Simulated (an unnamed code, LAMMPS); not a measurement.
# Charge trapping in a frame of amorphous poly(phenylene vinylene) with methane (capped chains of 2 units) from 250 K (138 atoms), part 2 of 4

Does an extra electron or hole in a frame of amorphous poly(phenylene vinylene) with methane (capped chains of 2 units) from 250 K (138 atoms) stay spread out, or do the atoms trap it?

unnamed code; Kohn-Sham DFT, RPBE+D3(BJ), PAW (set soft_2), plane waves.

The cell: 60 C and 78 H. The network of contacts between molecules at the start is that of the classical potential that made the cell. Only the Γ point is sampled, in a cell whose shortest periodic width is 11 Å.

So far. Step 2 (Single point at the start): The r.m.s. force at the start is 0.88 eV/Å. Step 3 (Relaxation): The relaxation converged after 26 steps, 5.74 eV below its start, with a largest force component of 0.043 eV/Å.

**4. Single point at the relaxed geometry**

The electronic structure is read at the final geometry, in a run of its own.

File input.yaml:

```yaml
crystal:
  lattice:
    - [11.29937, 0.0, 0.0]
    - [0.0, 11.29937, 0.0]
    - [0.0, 0.0, 11.29937]
  atoms:
    - { symbol: C, position: [0.92568, 0.50938, 0.94222] }
    - { symbol: C, position: [0.96369, 0.45548, 0.05799] }
    - { symbol: C, position: [0.98739, 0.52621, 0.15733] }
    - { symbol: C, position: [0.02048, 0.47629, 0.2651] }
    - { symbol: C, position: [0.03091, 0.35264, 0.27801] }
    - { symbol: C, position: [0.00638, 0.28189, 0.17824] }
    [... 126 atom lines left out ...]
    - { symbol: H, position: [0.16644, 0.57841, 0.82207] }
    - { symbol: C, position: [0.38901, 0.42267, 0.3499] }
    - { symbol: H, position: [0.46936, 0.41818, 0.29587] }
    - { symbol: H, position: [0.40049, 0.37038, 0.43069] }
    - { symbol: H, position: [0.31364, 0.38838, 0.29973] }
    - { symbol: H, position: [0.37279, 0.51519, 0.37385] }
kpoints:
  mp_grid: { grid: [1, 1, 1] }
hamiltonian:
  xc: rpbe
  dispersion: d3bj
scf:
  occupations: { method: fermi_dirac, width: 0.025 }
output:
  forces: true
  stress: true
  populations: true
  dos:
    method: { smearing: { sigma: 0.08 } }
    de: 0.1
    projected: { site_lists: { C: [C], H: [H] } }
  eigenvalues: true
  write_density: true
  write_potential: true
  volumetric_format: npy
```

On the command line:

```
$ dft run input.yaml --threads 4 --pin off --max-ram 8192MiB --backend cpu --events-out ev --progress --plain --runs-dir out
```

Numbers of over 12 decimals in the logs are rounded to 6 here.

The program printed:

```text
[...]
Crystal: 138 atoms, lattice volume = 1442.656 Å³
Basis set: ecut = 420 eV, 28257 PW (Γ), exchange–correlation on 160×160×160 points (8 copies of the dense FFT grid, shifted against one another)
Bands: 297, of which v1, the nominal top of the filled ones, is band 159 counted from 1 (158 counted from 0)
Symmetry: 1 space group operations
[...]
k-points: 1
[...]
SCF iter   1: F=—  HF=-16417.787637 eV  |F-HF|=—  |Δ(HF+E_count)|=         —  Δρ=5.38e-3  dr2=3.67e-1  ethr=1.77e-3  ⟨swp⟩=6.0  Hψ=1386  notcnv=0  defer=49
[...]
SCF iter   9: F=-16417.767791 eV  HF=-16417.767791 eV  |F-HF|=4.36e-8  |Δ(HF+E_count)|=   1.15e-7  Δρ=1.87e-6  dr2=7.46e-8  ethr=3.14e-11  ⟨swp⟩=19.0  Hψ=2628  notcnv=0
SCF 1 converged in 9 iterations: F = -16417.767791 eV  dr2 = 7.46e-8
[...]
WARN: The input density's exchange-correlation potential varies sharply where the density is thin. Do not read a vacuum level from v_tot or v_xc, or from such a field of the output density. On a cell that repeats whose density bears no net charge and no dipole along the vacuum's axis use v_es (v_loc + v_h of the components); [...]
SCF converged after 9 iterations
Free energy (F): -16417.767791 eV
[...]
Internal energy: -16417.767791 eV  (E = F + TS)
E sigma→0 (E₀):  -16417.767791 eV
Fermi energy:    1.219645 eV
[...]
--- Forces (eV/Å), atoms counted from 1 ---
  atom   1  C     -0.00261150     0.00057471    -0.00298387
  atom   2  C     -0.00055737    -0.00027540    -0.00055030
  atom   3  C      0.00261053    -0.00013555    -0.00301322
  atom   4  C      0.00068235    -0.00769960     0.00281675
  atom   5  C      0.00065133     0.00468267    -0.00086637
  atom   6  C     -0.00111068     0.00365578    -0.00165520
  atom   7  C     -0.00129134    -0.00059141     0.00152138
  atom   8  C     -0.00105280     0.00425956     0.00134665
  atom   9  C     -0.00464816    -0.00175772    -0.00066245
  atom  10  C      0.00163437     0.00192352    -0.00123198
  atom  11  C     -0.00478248    -0.00201260    -0.00164441
  atom  12  C     -0.00029561     0.00385660     0.00268762
  atom  13  C      0.00576690    -0.01094293    -0.00202368
  atom  14  C     -0.00120418     0.00280917    -0.00528281
[...]
atom 137  H      0.01981734     0.00898890     0.01247005
  atom 138  H      0.00267305    -0.02222547    -0.00576669
  max |Σ_I F_I| component: 1.14e-4 eV/Å
--- Stress (GPa, compression-positive) ---
       -0.186832       0.014597       0.019425
        0.014597      -0.163694      -0.031355
        0.019424      -0.031354      -0.054714
  P = ⅓ Tr σ = -0.1351 GPa (-1.351 kbar)
--- Band table (eV) ---
[...]
--- Löwdin populations: 138 sites ---
  site symbol       q [e]
     0      C      4.4436
     1      C      3.9326
     2      C      4.1336
[...]
137      H      0.8093
  spilling = 0.013354 (of n_electrons = 318.000000)
```

Wall time 7.9 s (4 threads of INTEL XEON PLATINUM 8581C at 2.30GHz (Emerald Rapids), shared host); peak memory 1.6 GiB.

The program notes that the exchange-correlation potential is rough where the density is thin.

Read from the output:

```
free energy                                      : -16417.7678 eV
free energy per atom                             : -118.9693 eV/atom
SCF cycles                                       : 9
pressure                                         : -0.1351 GPa
r.m.s. force component                           : 0.0069 eV/Å
longest force                                    : 0.06065 eV/Å
Fermi energy                                     : 1.22 eV
gap (highest filled to lowest empty level) : 2.13 eV
spilling of the projection                       : 0.01335
```

Löwdin charges by element and coordination (they lack the spilled electrons, 0.031 e an atom on average):

| element | coordination | atoms | mean charge (e) | spread | least | most |
| --- | --- | --- | --- | --- | --- | --- |
| C | all | 60 | -0.172 | 0.196 | -0.627 | 0.0674 |
| C | 3 | 48 | -0.0828 | 0.0746 | -0.145 | 0.0674 |
| C | 4 | 12 | -0.531 | 0.0942 | -0.627 | -0.428 |
| H | all | 78 | 0.187 | 0.007 | 0.168 | 0.204 |

Density of states as counts of states in windows of 1 eV (from the Fermi level), total and the larger projections:

| from (eV) | to (eV) | total | C p | H s |
| --- | --- | --- | --- | --- |
| -10 | -9 | 10.7 | 6.2 | 2.4 |
| -9 | -8 | 13.1 | 9.9 | 2.2 |
| -8 | -7 | 24.0 | 16.4 | 5.1 |
| -7 | -6 | 42.7 | 31.0 | 10.3 |
| -6 | -5 | 61.9 | 42.4 | 18.4 |
| -5 | -4 | 31.8 | 24.5 | 6.9 |
| -4 | -3 | 9.8 | 9.1 | 0.7 |
| -3 | -2 | 17.1 | 16.7 | 0.3 |
| -2 | -1 | 6.8 | 6.5 | 0.2 |
| -1 | 0 | 0.2 | 0.2 | 0.0 |
| 0 | 1 | 0.3 | 0.3 | 0.0 |
| 1 | 2 | 6.2 | 5.8 | 0.2 |
| 2 | 3 | 17.5 | 15.9 | 0.4 |
| 3 | 4 | 13.8 | 6.2 | 3.5 |
| 4 | 5 | 26.5 | 7.1 | 8.0 |

The curve was stored every 0.100 eV, coarse against its broadening of 0.08 eV, so these counts are rough.

Between -18 and -10 eV lie 100 more states.

The levels nearest the highest filled one (over half full), pooled over k-points and spins:

| level less the highest filled one (eV) | occupation |
| --- | --- |
| -1.24 | 2 |
| -1.19 | 2 |
| -0.925 | 2 |
| -0.318 | 2 |
| -0.255 | 2 |
| 0 | 2 |
| 2.13 | 0 |
| 2.27 | 0 |
| 2.48 | 0 |
| 3.11 | 0 |
| 3.24 | 0 |
| 3.34 | 0 |

Electrostatic potential energy in the ab plane at fractional z = 0.141, with atoms of C and H within 0.2 Å of it. With pseudopotentials it is smooth inside the atoms' cores, unlike the true potential.

Ten even steps from '_' (-48 eV) to '@' (5 eV), each cell a mean:
```
++%%@@@@@@@@@@@@@@@@@@@@@@@@@@@@@@@@@@@@@@@@@@@@@@@@@@@@@@@@##++
__==%%%%@@@@@@@@@@@@@@@@@@@@@@@@@@@@@@@@@@@@@@@@@@@@@@@@@@%%--__
__==--::==%%@@@@@@@@@@@@@@%%%%@@@@@@%%%%@@@@@@@@@@@@@@@@@@%%==__
##++____..##@@@@@@@@@@@@@@@@%%%%####--::++%%@@@@@@@@@@@@@@@@%%##
@@##==::++%%@@@@@@@@@@@@@@@@@@%%##**____::####%%@@@@@@@@@@@@@@@@
@@@@@@%%@@@@@@@@@@@@@@@@@@@@@@@@@@%%++====::__--%%@@@@@@@@@@@@@@
@@@@@@@@@@@@@@@@@@@@@@@@@@@@@@@@@@@@@@%%++____..##@@@@@@@@@@@@@@
@@@@@@@@@@@@@@@@@@@@@@@@@@@@@@@@@@@@@@@@%%++==**%%@@@@@@@@@@@@@@
**@@@@@@@@@@@@@@@@@@@@@@@@@@@@@@@@@@@@@@@@@@@@@@@@@@@@@@@@@@##::
**%%@@@@@@@@@@@@@@@@%%++++%%@@@@@@@@@@@@@@@@@@@@@@@@@@@@@@@@##--
..**@@@@@@@@@@@@@@@@%%====%%@@@@@@@@@@@@@@@@@@@@@@@@@@@@@@%%++..
__++@@@@@@@@@@@@@@@@@@@@@@@@@@@@@@@@@@@@@@@@@@@@@@@@@@@@@@%%==__
**%%@@@@@@@@@@@@@@@@@@@@@@@@@@@@@@@@@@@@@@@@@@@@@@@@@@@@@@@@##++
@@@@@@@@@@@@@@@@@@@@@@@@@@@@@@@@@@@@@@@@@@@@@@@@@@@@@@@@@@@@@@%%
@@@@@@@@@@@@@@@@@@@@@@@@@@@@@@@@@@@@@@@@@@@@@@@@@@@@@@@@@@@@@@%%
##%%@@@@@@@@@@@@@@@@@@@@@@@@@@@@@@@@@@@@@@@@@@@@@@@@@@@@@@@@%%##
::++%%@@@@@@@@@@@@@@@@@@@@@@@@@@@@@@@@%%####%%@@@@@@@@@@@@@@%%==
::++%%@@@@@@@@@@@@@@@@@@@@@@@@@@@@@@@@**....==%%@@@@@@@@@@@@%%++
##%%@@@@@@@@@@@@@@@@@@@@@@@@@@@@@@@@%%==____::----%%@@@@@@@@@@%%
%%@@@@@@@@@@@@@@%%++==**@@@@@@@@@@@@**--==++##++==%%@@@@@@@@@@@@
@@@@@@@@@@@@@@@@**____..##%%@@@@@@@@**--##@@@@@@@@@@@@@@@@@@@@@@
@@@@@@@@@@@@@@##++....------%%@@@@@@@@@@@@@@@@@@@@@@@@@@@@@@@@@@
@@@@@@@@@@@@%%==--####%%****%%@@@@@@@@@@@@@@@@@@@@@@@@@@@@@@@@@@
@@@@@@@@@@@@@@%%%%@@@@@@@@@@@@@@@@@@@@@@@@@@@@@@@@@@@@@@@@@@@@@@
```
Columns run along a (11.3 Å; values clipped at the 3rd and 97th percentile), rows up along b (11.3 Å). Atoms in or near the plane, at fractional coordinates: C at (0.99, 0.53), C at (0.31, 0.13), H at (0.98, 0.62), H at (0.40, 0.08), H at (0.25, 0.06), C at (0.69, 0.73), C at (0.65, 0.23), H at (0.60, 0.16), H at (0.74, 0.20), C at (0.99, 0.91), C at (0.10, 0.85), H at (0.37, 0.57).

Valence density in the ab plane at fractional z = 0.141, with atoms of C and H within 0.2 Å of it. It is the smooth field of the valence electrons, not physical close to the nuclei.

Ten even steps from '0' (0.0 e/Å³) to '9' (2.0 e/Å³), each cell a mean:
```
32100000000000000000000000000134
86321000000000000000000000000268
99864100000001111121100000000247
47887310000001223576421000000012
12464200000000124799863100000000
00111000000000012346998521000000
00000000000000000012588741000000
00000000000000000000245420000000
31000000000000000000011000000025
62000000112441000000000000000148
73100000113541000000000000000158
84100000011110000000000000000269
52100000000000000000000000000146
10000000000000000000000000000112
10000000000000000000000000000011
42100000000000000000000000000124
95200000000000000002332000000148
75200000000000000014785310000126
43100000011100000026999851000012
21000000255310000048754541000001
00000001488742000035311100000000
00000003798886100000000000000000
00000014753333000000000000000000
00000001110000000000000000000000
```
Columns run along a (11.3 Å), rows up along b (11.3 Å). Atoms in or near the plane, at fractional coordinates: C at (0.99, 0.53), C at (0.31, 0.13), H at (0.98, 0.62), H at (0.40, 0.08), H at (0.25, 0.06), C at (0.69, 0.73), C at (0.65, 0.23), H at (0.60, 0.16), H at (0.74, 0.20), C at (0.99, 0.91), C at (0.10, 0.85), H at (0.37, 0.57).

The highest filled and lowest empty levels differ by 2.13 eV (at Γ alone); a semilocal functional tends to put such gaps too low. It is the spacing of short capped chains, not of the long polymer. In a disordered cell it changes from sample to sample, and tail or defect levels can set it. Mean Löwdin charges: C -0.17, H +0.19 e (they miss 1.3 % of the electrons, so they add up to more than the cell's charge). The largest share in the top eV of filled states is C p (96 % of the projected weight), and in the lowest eV of empty states C p (97 % of the projected weight).

**5. An extra electron, atoms held**

The electron count changes by one with the atoms held: a vertical process, on a uniform background, with spin and a narrow Fermi–Dirac smearing. Its energy against the neutral cell hangs on the program's zero of potential.

input.yaml, the sections that differ from step 4:

```yaml
crystal:
  lattice:
    - [11.29937, 0.0, 0.0]
    - [0.0, 11.29937, 0.0]
    - [0.0, 0.0, 11.29937]
  atoms:
    [... the 138 atom lines of step 4 ...]
total_charge: -1
scf:
  occupations: { method: fermi_dirac, width: 0.01 }
  lower_state_search: "off"
magnetization:
  spin_polarized: true
  initial_magnetization: 1
# kpoints, hamiltonian, output: as in step 4
```

The program printed:

```text
[...]
Crystal: 138 atoms, lattice volume = 1442.656 Å³
Basis set: ecut = 420 eV, 28257 PW (Γ), exchange–correlation on 160×160×160 points (8 copies of the dense FFT grid, shifted against one another)
Bands: 298, of which v1, the nominal top of the filled ones, is band 160 counted from 1 (159 counted from 0)
Symmetry: 1 space group operations
[...]
k-points: 1
[... 6 lines on functional and potentials left out ...]
Starting moments: Σ|m| = 1 μB on 138 of 138 sites
[...]
SCF iter   1: F=—  HF=-16485.739011 eV  |F-HF|=—  |Δ(HF+E_count)|=         —  Δρ=5.62e-2 (↑5.59e-2 ↓5.62e-2)  dr2=2.06e2  dr2_m=2.60e-2  M=1.000 μB ∫|m|=1.023 μB  β_m=1.00  ethr=3.10e-3  ⟨swp⟩=5.0  Hψ=2412  notcnv=0  defer=232
[...]
spin=Collinear: Resta preconditioning applied to the charge; magnetization (m = ρ↑ − ρ↓) channel mixes plain (no charge-response kernel on spin).
SCF iter   2: F=—  HF=-16440.911795 eV  |F-HF|=—  |Δ(HF+E_count)|=         —  Δρ=3.60e-2 (↑3.60e-2 ↓3.59e-2)  dr2=7.70e1  dr2_m=4.36e-2  M=0.991 μB ∫|m|=1.148 μB  β_m=0.30  ethr=3.10e-3  ⟨swp⟩=2.0  Hψ=1010  notcnv=0  defer=261
[...]
SCF iter  14: F=—  HF=-16415.373257 eV  |F-HF|=—  |Δ(HF+E_count)|=   5.20e-3  Δρ=5.44e-4 (↑5.44e-4 ↓1.32e-4)  dr2=1.37e-2  dr2_m=1.36e-3  M=1.000 μB ∫|m|=1.193 μB  β_m=0.30  ethr=1.61e-5  ⟨swp⟩=3.0  Hψ=358  notcnv=0  defer=258
[...]
spin-set hold released at iteration 14 (site moments contracting): the magnetisation degrees of freedom join the quasi-Newton model from the next iteration; the mixer history was flushed
SCF iter  15: F=—  HF=-16415.378081 eV  |F-HF|=—  |Δ(HF+E_count)|=   4.82e-3  Δρ=1.42e-3 (↑1.42e-3 ↓1.52e-4)  dr2=1.47e-1  dr2_m=5.93e-3  M=0.999 μB ∫|m|=1.208 μB  β_m=0.19  ethr=4.30e-6  ⟨swp⟩=3.0  Hψ=703  notcnv=0  defer=254  recentre
SCF iter  16: F=—  HF=-16415.373069 eV  |F-HF|=—  |Δ(HF+E_count)|=   5.01e-3  Δρ=1.52e-4 (↑1.52e-4 ↓1.11e-4)  dr2=2.58e-4  dr2_m=2.09e-4  M=1.000 μB ∫|m|=1.195 μB  β_m=0.30  ethr=4.30e-6  ⟨swp⟩=2.0  Hψ=380  notcnv=0  defer=254
[...]
SCF iter  26: F=-16415.372098 eV  HF=-16415.372098 eV  |F-HF|=5.64e-9  |Δ(HF+E_count)|=  9.46e-11  Δρ=3.22e-7 (↑3.22e-7 ↓8.14e-8)  dr2=6.63e-9  dr2_m=3.79e-10  M=1.000 μB ∫|m|=1.215 μB  β_m=0.42  ethr=4.40e-12  ⟨swp⟩=5.0  Hψ=2153  notcnv=0
SCF iter  27: F=-16415.372098 eV  HF=-16415.372098 eV  |F-HF|=1.09e-10  |Δ(HF+E_count)|=  1.67e-10  Δρ=7.29e-8 (↑7.29e-8 ↓5.58e-8)  dr2=1.96e-10  dr2_m=4.09e-11  M=1.000 μB ∫|m|=1.215 μB  ethr=2.08e-12  ⟨swp⟩=5.0  Hψ=1897  notcnv=0
SCF 1 converged in 27 iterations: F = -16415.372098 eV  dr2 = 1.96e-10
[...]
SCF converged after 27 iterations
Magnetization: 0.9998 μB (159.9999 up, 159.0001 down)
Absolute magnetization: 1.2150 μB (∫|ρ↑−ρ↓|, with the PAW one-centre terms)
[...]
Per-site moments (μB) at R_I (Å): [(-0.000250646, 0.452339), (0.00747702, 0.578683), (-0.000675641, 0.449737), (0.00183832, 0.449239), (0.00153643, [...]
Free energy (F): -16415.372098 eV
[...]
Internal energy: -16415.363652 eV  (E = F + TS)
E sigma→0 (E₀):  -16415.367875 eV
Entropy (-TS):   -0.008446 eV (-0.061 meV/atom)
Fermi energy:    2.461178 eV
[...]
Σ components = -16415.372098   (vs F -16415.372098, Δ=0.00e0)
--- Forces (eV/Å), atoms counted from 1 ---
  atom   1  C     -0.00434731    -0.00458728     0.02332611
  atom   2  C     -0.00930727     0.00142236    -0.05804474
  atom   3  C      0.01442154     0.02543757     0.03827606
  atom   4  C      0.00291283     0.06172757    -0.04497603
[...]
atom 138  H      0.01860984    -0.03226885    -0.00620897
  max |Σ_I F_I| component: 3.16e-6 eV/Å
--- Stress (GPa, compression-positive) ---
       -0.302918      -0.063359      -0.012439
       -0.063358      -0.135687       0.132997
       -0.012440       0.132998      -0.079923
  P = ⅓ Tr σ = -0.1728 GPa (-1.728 kbar)
--- Band table (eV) ---
[...]
--- Löwdin populations: 138 sites ---
  site symbol       q [e]    m [muB]
     0      C      4.4472    -0.0009
     1      C      3.9458     0.0203
     2      C      4.1398    -0.0029
[...]
137      H      0.8080     0.0000
  spilling = 0.013263 (of n_electrons = 319.000000)
```

Wall time 28 s (4 threads); peak memory 2.5 GiB.

An extra electron, atoms held: the energy stands 2.40 eV above that of the reference, with a moment of 1.00 μB.

The levels nearest the highest filled one (over half full), pooled over k-points and spins:

| level less the highest filled one (eV) | occupation |
| --- | --- |
| -2.33 | 1 |
| -2.29 | 1 |
| -2.27 | 1 |
| 0 | 0.851 |
| 0.0348 | 0.149 |
| 0.108 | 0 |
| 0.156 | 0 |
| 0.190 | 0 |

Spin density in the ab plane at fractional z = 0.141, with atoms of C and H within 0.2 Å of it.

Ten even steps from '0' (-0.28 × 1e-2 e/Å³) to '9' (2.85 × 1e-2 e/Å³), each cell a mean:
```
41001111000000000000000001111013
31023211000000000111110001112112
10299421100000000123211001112344
02585211000000000028621001111221
13982000000000000124410000111110
12332100000000001231000001100000
11111100000000000110000000000000
01111000000000000000011000000000
00000000000000000000111100000000
00000000000000000000111100000000
00000000000000000000000000000000
00000000000000000000000000000000
00000000000000000000000000000000
00000000000000000000000000001110
00000000000000000000000000000000
01110000000000000000000000000010
13211000000000000000000000001111
13211000000000000000000011111121
11111000000000000000000121111111
01110000000000000011100121110000
00000000000000000111100111100000
00000000000011100011000000000000
11000000000111100000000000000011
21000000000000000000000000000012
```
Columns run along a (11.3 Å), rows up along b (11.3 Å). Atoms in or near the plane, at fractional coordinates: C at (0.99, 0.53), C at (0.31, 0.13), H at (0.98, 0.62), H at (0.40, 0.08), H at (0.25, 0.06), C at (0.69, 0.73), C at (0.65, 0.23), H at (0.60, 0.16), H at (0.74, 0.20), C at (0.99, 0.91), C at (0.10, 0.85), H at (0.37, 0.57).

(Continued in part 3 of 4.)

[Logs are printed without paths, hosts, clocks, repeated set-up lines and the standing remarks that a program may print on its own settings, such as how far it seeks lower states.]

[Hosts, paths, dates, database ids (printed as entryN), source tags and the programs' standing remarks are cut or masked in the printed files.]
